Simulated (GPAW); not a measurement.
Computed results, one entry a study.

```
! title: Screening of a field by Sc2NS2 MXene monolayer
! method: GPAW, PAW setups; slab in vacuum (and 2 further levels or steps)
! program: GPAW 26.7.0
! settings of one run: mode pw, cutoff 500 eV, PBE, k mesh (12, 12), fermi-dirac smearing, smearing width 0.05 eV, nbands 160, dipole on, probe 6.8 Å, vac 9 Å
! cost: 10 runs, 69 min in all on 1 thread of Arm Neoverse V1, shared host (the runs of this entry)
! notes: The cell holds an odd number of electrons, so without spin polarisation it must come out metallic and without a moment, whatever its true state. The layer’s cell and atoms come from the relaxation; spin-orbit coupling and temperature are left out.
! work function, upper and lower face: 6.800 and 6.789 eV
! dipole along the normal: -5.7e-4 e Å
! induced dipole per field: 0.409 e Å per V/Å
! out-of-plane polarisability per area, α/(ε0 A): 7.84 Å
CELL_PARAMETERS angstrom
3.30314 0.00000 0.00000
-1.65157 2.86061 0.00000
0.00000 0.00000 23.90850
ATOMIC_POSITIONS crystal
S 0.33333 0.66667 0.37644
Sc 0.66667 0.33333 0.44650
N 0.00000 0.00000 0.50000
Sc 0.33333 0.66667 0.55350
S 0.66667 0.33333 0.62356
```

[Logs are printed without paths, hosts, clocks, repeated set-up lines and the standing remarks that a program may print on its own settings, such as how far it seeks lower states.]

[Hosts, paths, dates, database ids (printed as entryN), source tags and the programs' standing remarks are cut or masked in the printed files.]
